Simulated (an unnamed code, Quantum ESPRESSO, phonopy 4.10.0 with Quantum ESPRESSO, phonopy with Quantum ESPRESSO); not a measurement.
**NaBeI3 (Pm-3m): converging finite-displacement phonons**

Aim: how the phonons of NaBeI3 (Pm-3m) from displaced cells move with one setting.

Method: DFT PBE, scalar-relativistic, plane waves, JTH PAW pseudopotentials (first level), in Quantum ESPRESSO 7.5.

The structure was built from a prototype and need not be the compound's stable phase.

## (1) Starting point

Symmetry: Pm-3m, No. 221, cubic system. Conventional cell: a = 5.194 Å, b = 5.194 Å, c = 5.194 Å, α = 90.00°, β = 90.00°, γ = 90.00°. Na has 12 I at 3.67 Å nearest. Nearest to Be lie 6 I at 2.60 Å. Nearest to I lie 2 Be at 2.60 Å and 4 Na at 3.67 Å. Farther neighbours and most contacts between anions are not listed.

## (2) A probe with smearing

A cheap run with smearing and empty bands tells whether the crystal has a gap, which sets the smearing width and the k meshes later on.

This step: DFT PBE, scalar-relativistic, plane waves, PAW; PAW set soft_1 (unnamed code).

input.yaml

```yaml
crystal:
  lattice:
    - [5.194, 0.0, 0.0]
    - [0.0, 5.194, 0.0]
    - [0.0, 0.0, 5.194]
  atoms:
    - { symbol: Na, position: [0.0, 0.0, 0.0] }
    - { symbol: Be, position: [0.5, 0.5, 0.5] }
    - { symbol: I, position: [0.5, 0.5, 0.0] }
    - { symbol: I, position: [0.5, 0.0, 0.5] }
    - { symbol: I, position: [0.0, 0.5, 0.5] }
kpoints:
  mp_grid: { grid: [4, 4, 4] }
hamiltonian:
  xc: pbe
  pseudopotentials: { kind: paw, paw: { folder: soft_1 } }
scf:
  occupations: { method: gaussian, width: 0.1 }
output:
  forces: true
  stress: true
  eigenvalues: true
```

Launch:

```bash
$ dft run input.yaml --threads 4 --pin off --max-ram 9216MiB --backend cpu --events-out ev --progress --plain --runs-dir out
```

Numbers of over 12 decimals in the logs are rounded to 6 here.

The program printed:

```text
Engine: dft, aarch64-unknown-linux-gnu
Pseudopotentials: kind: paw
Pseudopotential: Na, paw, valence charge 9, recommended cutoff 420 eV (normal), soft_1/Na.paw
Pseudopotential: Be, paw, valence charge 2, recommended cutoff 420 eV (normal), soft_1/Be.paw
Pseudopotential: I, paw, valence charge 17, recommended cutoff 420 eV (normal), soft_1/I.paw
Functional definition: PBE
  parameter kappa = 0.804
  parameter beta = 0.066725
  exchange = pbe_x(kappa = kappa, mu = beta*pi^2/3)
  correlation = pbe_c(beta = beta)
Crystal: 5 atoms, lattice volume = 140.122 Å³
Basis set: ecut = 420 eV, 2777 PW (Γ), exchange–correlation on 72×72×72 points (8 copies of the dense FFT grid, shifted against one another)
Bands: 38, of which v1, the nominal top of the filled ones, is band 31 counted from 1 (30 counted from 0)
Symmetry: 48 space group operations
Space group: Pm-3m (ITA 221), of the structure as read, at distance tolerance 5.2e-5 Å
[...]
--- Forces (eV/Å), atoms counted from 1 ---
  atom   1  Na    -0.00000000    -0.00000000    -0.00000000
  atom   2  Be     0.00000000    -0.00000000    -0.00000000
  atom   3  I      0.00000000    -0.00000000     0.00000000
  atom   4  I      0.00000000    -0.00000000     0.00000000
  atom   5  I      0.00000000     0.00000000    -0.00000000
  max |Σ_I F_I| component: 5.33e-29 eV/Å
--- Stress (GPa, compression-positive) ---
        5.144387       0.000000       0.000000
        0.000000       5.144387       0.000000
        0.000000       0.000000       5.144387
  P = ⅓ Tr σ = 5.1444 GPa (51.444 kbar)
--- Band table (eV; the first three rows and the last of 10) ---
  k-point 0: bands = [... 27 lower, 5.5190, 6.0154, 6.0154, 6.0154, 6.4320, 9.6063, 11.8834, 11.8834, ... 2 higher]
  k-point 1: bands = [... 27 lower, 5.1305, 5.2449, 5.8691, 5.8691, 7.3879, 10.6230, 11.9789, 12.1151, ... 2 higher]
  k-point 2: bands = [... 27 lower, 4.6323, 5.0063, 5.8566, 5.8566, 9.5752, 9.5990, 11.6363, 12.4604, ... 2 higher]
  k-point 9: bands = [... 27 lower, 6.0333, 7.0232, 7.0232, 7.0232, 8.7603, 9.6530, 9.6530, 9.6530, ... 2 higher]
[key lines of the parts left out:]
SCF converged after 8 iterations
Free energy (F): -24120.084647 eV
Fermi energy:    7.104496 eV
```

Wall time 1.4 s (4 threads of Arm Neoverse V2, shared host); peak memory 0.41 GiB; 3.6 s of CPU time.

Numbers from this step:

```yaml
pressure: 5.144 GPa
volume_per_atom: 28.02 Å³
gap_on_the_k_mesh: 0 eV
```

No gap opens on this mesh, so smearing is kept; the start stands at 5.1 GPa.

## (3) The level's own cell, Quantum ESPRESSO PBE

A level has its own equilibrium cell, which is sought here. Plane waves with JTH PAW potentials: the basis doesn't move with the atoms and converges with the cutoff.

This step: DFT PBE, scalar-relativistic, plane waves, JTH PAW pseudopotentials (Quantum ESPRESSO 7.5).

relax.py

```python
import os
import numpy as np
from ase.io import read, write
from ase.calculators.espresso import Espresso, EspressoProfile
from ase.constraints import FixSymmetry
from ase.optimize import BFGS
from ase.filters import FrechetCellFilter

def calculator(label):
    return Espresso(profile=EspressoProfile(command='mpirun -n 4 pw.x -nk 4', pseudo_dir=os.path.abspath('pseudo')), directory=label,
                    pseudopotentials={'Na': 'Na.upf', 'Be': 'Be.upf', 'I': 'I.upf'}, kpts=(8, 8, 8),
                    input_data=dict(ecutwfc=68.0, ecutrho=340.0, occupations='smearing', smearing='fd', degauss=0.00735, conv_thr=1e-10,
                                    mixing_beta=0.7, electron_maxstep=200, tprnfor=True, tstress=True, disk_io='none'))

atoms = read('POSCAR')
atoms.set_constraint(FixSymmetry(atoms, symprec=1e-3))
atoms.calc = calculator('relax')
opt = BFGS(FrechetCellFilter(atoms), trajectory='relax.traj')
if not opt.run(fmax=0.002, steps=80):
    raise RuntimeError('relaxation not converged')
print('cell', atoms.cell.cellpar().round(4), 'volume per atom', round(atoms.get_volume() / len(atoms), 4))
```

POSCAR

```
Na Be I 
 1.0000000000000000
     5.1940000000000000    0.0000000000000000    0.0000000000000000
     0.0000000000000000    5.1940000000000000    0.0000000000000000
     0.0000000000000000    0.0000000000000000    5.1940000000000000
 Na  Be  I  
   1   1   3
Direct
  0.0000000000000000  0.0000000000000000  0.0000000000000000
  0.5000000000000000  0.5000000000000000  0.5000000000000000
  0.5000000000000000  0.5000000000000000  0.0000000000000000
  0.5000000000000000  0.0000000000000000  0.5000000000000000
  0.0000000000000000  0.5000000000000000  0.5000000000000000
```

Launch:

```bash
$ python relax.py
```

The program printed:

```text
[clock times left out]
Step          Energy          fmax
BFGS:    0   -17356.356258        0.903279
BFGS:    1   -17356.390169        0.849077
BFGS:    2   -17356.669528        0.116860
BFGS:    3   -17356.675680        0.018120
BFGS:    4   -17356.675860        0.000658
cell [ 5.461  5.461  5.461 90.    90.    90.   ] volume per atom 32.573
```

The steps of the relaxation:

```tsv
step	energy less that of the first step (eV)	volume (Å³)
1	0.0000	140.12
2	-0.0339	141.21
3	-0.3133	159.21
4	-0.3194	162.29
5	-0.3196	162.86
```

```tsv
conventional cell, symmetrised	before	after	change
a (Å)	5.194	5.461	+5.1 %
b (Å)	5.194	5.461	+5.1 %
c (Å)	5.194	5.461	+5.1 %
volume (Å³/atom)	28.02	32.57	+16.2 %
```

The relaxed structure:

```cif
data_structure
_symmetry_space_group_name_H-M 'P 1'
_symmetry_Int_Tables_number 1
_cell_length_a 5.4610
_cell_length_b 5.4610
_cell_length_c 5.4610
_cell_angle_alpha 90.000
_cell_angle_beta 90.000
_cell_angle_gamma 90.000
_cell_volume 162.86
loop_
_atom_site_label
_atom_site_type_symbol
_atom_site_fract_x
_atom_site_fract_y
_atom_site_fract_z
_atom_site_occupancy
Na1 Na 0.00000 0.00000 0.00000 1
Be2 Be 0.50000 0.50000 0.50000 1
I3 I 0.50000 0.50000 0.00000 1
I4 I 0.50000 0.00000 0.50000 1
I5 I 0.00000 0.50000 0.50000 1
```

Worked out from the results:

```
volume per atom : 32.57 Å³
```

The cutoff is raised for this step, since the stress converges more slowly than the forces and a low one would shrink the cell.

## (4) Displaced cells, shift 0.02 Å

At the zone centre all cells move alike, so single atoms of the unit cell are moved, by 0.02 Å along the few directions that symmetry leaves unlike.

forces.py

```python
import os
import numpy as np
from ase.io import read, write
from ase.calculators.espresso import Espresso, EspressoProfile
from glob import glob

def calculator(label):
    return Espresso(profile=EspressoProfile(command='mpirun -n 4 pw.x -nk 4', pseudo_dir=os.path.abspath('pseudo')), directory=label,
                    pseudopotentials={'Na': 'Na.upf', 'Be': 'Be.upf', 'I': 'I.upf'}, kpts=(8, 8, 8),
                    input_data=dict(ecutwfc=50.0, ecutrho=250.0, occupations='smearing', smearing='fd', degauss=0.00735, conv_thr=1e-10,
                                    mixing_beta=0.7, electron_maxstep=200, tprnfor=True, tstress=False, disk_io='none'))

forces = []
for name in sorted(glob('POSCAR-*')):
    atoms = read(name, format='vasp')
    atoms.calc = calculator(name.replace('POSCAR', 'disp'))
    forces.append(atoms.get_forces())
    print(name, 'energy', round(atoms.get_potential_energy(), 6), 'eV  largest force', round(float(abs(forces[-1]).max()), 5), 'eV/A', flush=True)
np.save('forces.npy', np.array(forces))
```

POSCAR

```
Na Be I 
 1.0000000000000000
     5.4610457000000023    0.0000000000000000    0.0000000000000000
     0.0000000000000000    5.4610457000000023    0.0000000000000000
     0.0000000000000000    0.0000000000000000    5.4610457000000023
 Na  Be  I  
   1   1   3
Direct
  0.0000000000000000  0.0000000000000000  0.0000000000000000
  0.5000000000000000  0.5000000000000000  0.5000000000000000
  0.5000000000000000  0.5000000000000000  0.0000000000000000
  0.5000000000000000  0.0000000000000000  0.5000000000000000
  0.0000000000000000  0.5000000000000000  0.5000000000000000
```

displace.py

```python
import phonopy
from phonopy.interface.calculator import read_crystal_structure, write_supercells_with_displacements

cell, info = read_crystal_structure('POSCAR', interface_mode='vasp')
ph = phonopy.Phonopy(cell, supercell_matrix=[1, 1, 1], primitive_matrix='P')
ph.generate_displacements(distance=0.02)
write_supercells_with_displacements('vasp', ph.supercell, ph.supercells_with_displacements)
ph.save('phonopy_disp.yaml')
print(len(ph.supercells_with_displacements), 'displaced supercells of', len(ph.supercell), 'atoms')
```

Launch:

```bash
$ python displace.py
$ python forces.py
```

The program printed:

```text
POSCAR-001 energy -17356.618457 eV  largest force 0.00311 eV/A
POSCAR-002 energy -17356.619404 eV  largest force 0.07806 eV/A
POSCAR-003 energy -17356.618347 eV  largest force 0.02291 eV/A
```

The largest force components lie between 0.0031 and 0.078 eV/Å; forces this small want a tight SCF. The forces are taken at 50 Ry, well under the cutoff of the relaxation, so they carry a larger basis error.

## (5) From forces to phonons, shift 0.02 Å

Forces over shifts give the constants, symmetry fills in the rest, and the drift of the forces is removed so that the acoustic modes vanish at Γ.

phonons.py

```python
import numpy as np
import phonopy

ph = phonopy.load('phonopy_disp.yaml', produce_fc=False, is_nac=False)
f = np.load('forces.npy')
ph.forces = f - f.mean(axis=1, keepdims=True)
ph.produce_force_constants()
ph.symmetrize_force_constants()
ph.run_qpoints([[0, 0, 0]])
print('THz', np.round(ph.qpoints.frequencies[0], 3))
ph.set_irreps([0, 0, 0], degeneracy_tolerance=0.05)
ph.show_irreps()
```

Launch:

```bash
$ python phonons.py
```

The program printed:

```text
THz [-9.983 -9.983 -9.983 -1.252 -1.252 -1.252 -0.    -0.    -0.     0.269
  0.269  0.269  2.433  2.433  2.433]

-------------------------------
  Irreducible representations
-------------------------------
q-point: [0. 0. 0.]
Point group: m-3m
Point group at q-point: m-3m

Original rotation matrices:

     1         2         3         4         5         6
 --------  --------  --------  --------  --------  --------
  1  0  0  -1  0  0   0 -1  0   0  1  0  -1  0  0   1  0  0
  0  1  0   0 -1  0   1  0  0  -1  0  0   0 -1  0   0  1  0
  0  0  1   0  0 -1   0  0  1   0  0 -1   0  0  1   0  0 -1

     7         8         9        10        11        12
 --------  --------  --------  --------  --------  --------
  0  1  0   0 -1  0   1  0  0  -1  0  0   0 -1  0   0  1  0
 -1  0  0   1  0  0   0 -1  0   0  1  0  -1  0  0   1  0  0
  0  0  1   0  0 -1   0  0 -1   0  0  1   0  0 -1   0  0  1

    13        14        15        16        17        18
 --------  --------  --------  --------  --------  --------
 -1  0  0   1  0  0   0  1  0   0 -1  0   0  0  1   0  0 -1
  0  1  0   0 -1  0   1  0  0  -1  0  0   1  0  0  -1  0  0
  0  0 -1   0  0  1   0  0 -1   0  0  1   0  1  0   0 -1  0

    19        20        21        22        23        24
 --------  --------  --------  --------  --------  --------
  0  0  1   0  0 -1   0  0  1   0  0 -1   0  0  1   0  0 -1
  0 -1  0   0  1  0  -1  0  0   1  0  0   0  1  0   0 -1  0
  1  0  0  -1  0  0   0 -1  0   0  1  0  -1  0  0   1  0  0

    25        26        27        28        29        30
 --------  --------  --------  --------  --------  --------
  0  0 -1   0  0  1   0  0 -1   0  0  1   0  0 -1   0  0  1
  1  0  0  -1  0  0   0 -1  0   0  1  0  -1  0  0   1  0  0
  0 -1  0   0  1  0  -1  0  0   1  0  0   0  1  0   0 -1  0

    31        32        33        34        35        36
 --------  --------  --------  --------  --------  --------
  0  0 -1   0  0  1   0  1  0   0 -1  0   1  0  0  -1  0  0
[...]
37        38        39        40        41        42
 --------  --------  --------  --------  --------  --------
[...]
43        44        45        46        47        48
 --------  --------  --------  --------  --------  --------
[...]
Transformation matrix:

 1.000  0.000  0.000
 0.000  1.000  0.000
 0.000  0.000  1.000

Rotation matrices after transformation matrix:

     E         i        C4        S4       C4^2       sgh
 --------  --------  --------  --------  --------  --------
[...]
C4        S4       C4^2       sgh       C2        sgd
 --------  --------  --------  --------  --------  --------
[...]
C4^2       sgh       C2        sgd       C3        S6
 --------  --------  --------  --------  --------  --------
[...]
C2        sgd       C3        S6        C4        S4
 --------  --------  --------  --------  --------  --------
[...]
C3        S6        C2        sgd       C3        S6
 --------  --------  --------  --------  --------  --------
[...]
C4        S4        C3        S6        C4        S4
 --------  --------  --------  --------  --------  --------
[...]
0  1  0   0 -1  0   0  0  1   0  0 -1   0  0  1   0  0 -1
  1  0  0  -1  0  0   1  0  0  -1  0  0   0 -1  0   0  1  0

    C3        S6        C2        sgd       C3        S6
 --------  --------  --------  --------  --------  --------
  0 -1  0   0  1  0  -1  0  0   1  0  0   0 -1  0   0  1  0
  0  0  1   0  0 -1   0  0  1   0  0 -1   0  0 -1   0  0  1
 -1  0  0   1  0  0   0  1  0   0 -1  0   1  0  0  -1  0  0

    C2        sgd       C3        S6        C4        S4
 --------  --------  --------  --------  --------  --------
 -1  0  0   1  0  0   0  1  0   0 -1  0   1  0  0  -1  0  0
  0  0 -1   0  0  1   0  0 -1   0  0  1   0  0 -1   0  0  1
  0 -1  0   0  1  0  -1  0  0   1  0  0   0  1  0   0 -1  0

Character table:

  1 (  -9.983): T1u
    ( 3,   0.0) ( 3, 180.0) ( 1,   0.0) ( 1, 180.0) ( 1, 180.0) ( 1,   0.0)
    ( 1,   0.0) ( 1, 180.0) ( 1, 180.0) ( 1,   0.0) ( 1, 180.0) ( 1,   0.0)
    ( 1, 180.0) ( 1,   0.0) ( 1, 180.0) ( 1,   0.0) ( 0,   0.0) ( 0,   0.0)
    ( 1, 180.0) ( 1,   0.0) ( 0,   0.0) ( 0,   0.0) ( 1,   0.0) ( 1, 180.0)
    ( 0,   0.0) ( 0,   0.0) ( 1, 180.0) ( 1,   0.0) ( 0,   0.0) ( 0,   0.0)
    ( 1,   0.0) ( 1, 180.0) ( 0,   0.0) ( 0,   0.0) ( 1,   0.0) ( 1, 180.0)
    ( 0,   0.0) ( 0,   0.0) ( 1, 180.0) ( 1,   0.0) ( 0,   0.0) ( 0,   0.0)
    ( 1, 180.0) ( 1,   0.0) ( 0,   0.0) ( 0,   0.0) ( 1,   0.0) ( 1, 180.0)

  4 (  -1.252): T1u
    ( 3,   0.0) ( 3, 180.0) ( 1,   0.0) ( 1, 180.0) ( 1, 180.0) ( 1,   0.0)
    ( 1,   0.0) ( 1, 180.0) ( 1, 180.0) ( 1,   0.0) ( 1, 180.0) ( 1,   0.0)
    ( 1, 180.0) ( 1,   0.0) ( 1, 180.0) ( 1,   0.0) ( 0,   0.0) ( 0,   0.0)
    ( 1, 180.0) ( 1,   0.0) ( 0,   0.0) ( 0,   0.0) ( 1,   0.0) ( 1, 180.0)
    ( 0,   0.0) ( 0,   0.0) ( 1, 180.0) ( 1,   0.0) ( 0,   0.0) ( 0,   0.0)
    ( 1,   0.0) ( 1, 180.0) ( 0,   0.0) ( 0,   0.0) ( 1,   0.0) ( 1, 180.0)
    ( 0,   0.0) ( 0,   0.0) ( 1, 180.0) ( 1,   0.0) ( 0,   0.0) ( 0,   0.0)
    ( 1, 180.0) ( 1,   0.0) ( 0,   0.0) ( 0,   0.0) ( 1,   0.0) ( 1, 180.0)

  7 (  -0.000): T1u
[...]
10 (   0.269): T2u
[...]
13 (   2.433): T1u
    ( 3,   0.0) ( 3, 180.0) ( 1,   0.0) ( 1, 180.0) ( 1, 180.0) ( 1,   0.0)
    ( 1,   0.0) ( 1, 180.0) ( 1, 180.0) ( 1,   0.0) ( 1, 180.0) ( 1,   0.0)
    ( 1, 180.0) ( 1,   0.0) ( 1, 180.0) ( 1,   0.0) ( 0,   0.0) ( 0,   0.0)
    ( 1, 180.0) ( 1,   0.0) ( 0,   0.0) ( 0,   0.0) ( 1,   0.0) ( 1, 180.0)
    ( 0,   0.0) ( 0,   0.0) ( 1, 180.0) ( 1,   0.0) ( 0,   0.0) ( 0,   0.0)
    ( 1,   0.0) ( 1, 180.0) ( 0,   0.0) ( 0,   0.0) ( 1,   0.0) ( 1, 180.0)
    ( 0,   0.0) ( 0,   0.0) ( 1, 180.0) ( 1,   0.0) ( 0,   0.0) ( 0,   0.0)
    ( 1, 180.0) ( 1,   0.0) ( 0,   0.0) ( 0,   0.0) ( 1,   0.0) ( 1, 180.0)
```

Worked out from the results:

```yaml
highest_optical_zone_centre_mode_no_lo_to_term: 81.16 cm⁻¹
lowest_optical_zone_centre_mode: -333 cm⁻¹
```

No LO-TO term; unit eigenvectors of the mass-weighted matrix. Modes at Γ, with each element's share of the kinetic energy (negative means imaginary):

```tsv
mode	frequency (cm⁻¹)	symmetry	Na %	Be %	I %
1	-333.0	T1u	0	97	3
2	-333.0	T1u	0	97	3
3	-333.0	T1u	0	97	3
4	-41.8	T1u	94	0	6
5	-41.8	T1u	94	0	6
6	-41.8	T1u	94	0	6
7	0.0	T1u	6	2	92
8	0.0	T1u	6	2	92
9	0.0	T1u	6	2	92
10	9.0	T2u	0	0	100
11	9.0	T2u	0	0	100
12	9.0	T2u	0	0	100
13	81.2	T1u	1	0	99
14	81.2	T1u	1	0	99
15	81.2	T1u	1	0	99
```

Displacements in mode 3 (-333.0 cm⁻¹), the largest set to 1:
```
Na1 -0.03  0.00  0.00
Be2  1.00  0.00  0.00
I3  -0.01  0.00  0.00
I4  -0.01  0.00  0.00
I5  -0.04  0.00  0.00
```

Displacements in mode 14 (81.2 cm⁻¹), the largest set to 1:
```
Na1 -0.22  0.05  0.03
Be2  0.32 -0.07 -0.04
I3  -0.49  0.11 -0.14
I4  -0.49 -0.23  0.07
I5   1.00  0.11  0.07
```

The lowest optical mode at Γ is imaginary, 333i cm⁻¹.

## (6) Displaced cells, shift 0.001 Å

A small shift can drown in the noise of the forces and a large one picks up anharmonic terms, so the shift is scanned.

forces.py is that of step 4.

POSCAR is that of step 4.

Changes to displace.py since step 4:

```diff
@@ -5,3 +5,3 @@
 ph = phonopy.Phonopy(cell, supercell_matrix=[1, 1, 1], primitive_matrix='P')
-ph.generate_displacements(distance=0.02)
+ph.generate_displacements(distance=0.001)
 write_supercells_with_displacements('vasp', ph.supercell, ph.supercells_with_displacements)
```

Launch:

```bash
$ python displace.py
$ python forces.py
```

The program printed:

```text
POSCAR-001 energy -17356.618489 eV  largest force 0.00016 eV/A
POSCAR-002 energy -17356.618492 eV  largest force 0.00437 eV/A
POSCAR-003 energy -17356.618489 eV  largest force 0.00115 eV/A
```

Hardware: 4 MPI ranks.

The largest force components lie between 1.6e-4 and 0.0044 eV/Å; forces this small want a tight SCF.

## (7) From forces to phonons, shift 0.001 Å

phonons.py is that of step 5.

Launch:

```bash
$ python phonons.py
```

The program printed:

```text
THz [-10.493 -10.493 -10.493  -1.234  -1.234  -1.234  -0.     -0.      0.
   0.265   0.265   0.265   2.416   2.416   2.416]

-------------------------------
  Irreducible representations
-------------------------------
q-point: [0. 0. 0.]
Point group: m-3m
Point group at q-point: m-3m

Original rotation matrices:

     1         2         3         4         5         6
 --------  --------  --------  --------  --------  --------
  1  0  0  -1  0  0   0 -1  0   0  1  0  -1  0  0   1  0  0
  0  1  0   0 -1  0   1  0  0  -1  0  0   0 -1  0   0  1  0
  0  0  1   0  0 -1   0  0  1   0  0 -1   0  0  1   0  0 -1

     7         8         9        10        11        12
 --------  --------  --------  --------  --------  --------
[...]
13        14        15        16        17        18
 --------  --------  --------  --------  --------  --------
[...]
37        38        39        40        41        42
[...]
43        44        45        46        47        48
[...]
Transformation matrix:

 1.000  0.000  0.000
[...]
C2        sgd       C3        S6        C4        S4
[...]
C3        S6        C2        sgd       C3        S6
[...]
C4        S4        C3        S6        C4        S4
[...]
C3        S6        C2        sgd       C3        S6
 --------  --------  --------  --------  --------  --------
[...]
C2        sgd       C3        S6        C4        S4
 --------  --------  --------  --------  --------  --------
[...]
0  0 -1   0  0  1   0  0 -1   0  0  1   0  0 -1   0  0  1
  0 -1  0   0  1  0  -1  0  0   1  0  0   0  1  0   0 -1  0

Character table:

  1 ( -10.493): T1u
    ( 3,   0.0) ( 3, 180.0) ( 1,   0.0) ( 1, 180.0) ( 1, 180.0) ( 1,   0.0)
    ( 1,   0.0) ( 1, 180.0) ( 1, 180.0) ( 1,   0.0) ( 1, 180.0) ( 1,   0.0)
    ( 1, 180.0) ( 1,   0.0) ( 1, 180.0) ( 1,   0.0) ( 0,   0.0) ( 0,   0.0)
[...]
4 (  -1.234): T1u
[...]
7 (  -0.000): T1u
[...]
10 (   0.265): T2u
[...]
13 (   2.416): T1u
[...]
( 0,   0.0) ( 0,   0.0) ( 1, 180.0) ( 1,   0.0) ( 0,   0.0) ( 0,   0.0)
    ( 1, 180.0) ( 1,   0.0) ( 0,   0.0) ( 0,   0.0) ( 1,   0.0) ( 1, 180.0)
```

The highest optical mode goes from 81.2 cm⁻¹ in the first run to 80.6 cm⁻¹ in the same cell.

[end of part 1 of 2]

[Host names and launcher messages were left out of these logs when they were recorded.]

[Logs are printed without paths, hosts, clocks, repeated set-up lines and the standing remarks that a program may print on its own settings, such as how far it seeks lower states.]

[Hosts, paths, dates, database ids (printed as entryN), source tags and the programs' standing remarks are cut or masked in the printed files.]
